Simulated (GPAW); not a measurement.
Records of electronic-structure calculations.

### Y2C(OH)2 MXene monolayer: work function by functional and basis

The cell holds 7 atoms: 2 H, 2 O, 2 Y and 1 C. Its edges and angles: a = 3.544 Å, b = 3.544 Å, c = 25.327 Å, α = 90.0°, β = 90.0°, γ = 120.0°. Vacuum lies along c.

```xyz
7
Lattice="3.5442 0.0000 0.0000 -1.7721 3.0694 0.0000 0.0000 0.0000 25.3273" Properties=species:S:1:pos:R:3
H     0.0000    2.0463    9.0000
O     0.0000    2.0463    9.9708
Y     1.7721    1.0231   11.2824
C     0.0000    0.0000   12.6637
Y     0.0000    2.0463   14.0449
O     1.7721    1.0231   15.3565
H     1.7721    1.0231   16.3273
```

```yaml
method: GPAW, PAW setups; slab in vacuum (and 2 further levels or steps)
program: GPAW 26.7.0
settings_of_one_run: mode pw, cutoff 500 eV, PBE, k mesh (9, 9), fermi-dirac smearing, smearing width 0.05 eV, nbands 160, dipole on, probe 6.8 Å, vac 9 Å
cost: 10 runs, 14 min in all on 1 thread of Intel Xeon 6975P-C (Granite Rapids), shared host (the runs of this entry)
notes: Work functions of a gapped slab move with the place of the Fermi level in the gap; over the runs without a planted fault the highest filled level on the mesh lies 1.53 (revPBE) to 2.69 eV (vdW-DF2) under the upper vacuum level. The layer’s cell and atoms come from the relaxation; spin-orbit coupling and temperature are left out.
work_function_both_faces_fermi_level_placed_in_the_gap_by_the_smearing: 1.37 eV
ionisation_energy_from_the_upper_face_highest_filled_level_on_the_mesh: 1.62 eV
electron_affinity_from_the_upper_face_lowest_empty_kohn_sham_level_on_the_mesh: 1.20 eV
dipole_along_the_normal: 2.7e-4 e Å
```

With plane waves and PBE the ionisation energy from the upper face is 1.62 eV and the Kohn-Sham electron affinity 1.20 eV. The levels nearest the Fermi level on the mesh lie 0.419 eV apart, so the slab is gapped there: the smearing puts the Fermi level inside the gap, and from either face the ionisation energy is the work function plus 0.25 eV. Both are Kohn-Sham levels on the mesh, and semilocal gaps are too small, so the affinity tends to come out too large and the ionisation energy too small.

[Logs are printed without paths, hosts, clocks, repeated set-up lines and the standing remarks that a program may print on its own settings, such as how far it seeks lower states.]

[Hosts, paths, dates, database ids (printed as entryN), source tags and the programs' standing remarks are cut or masked in the printed files.]
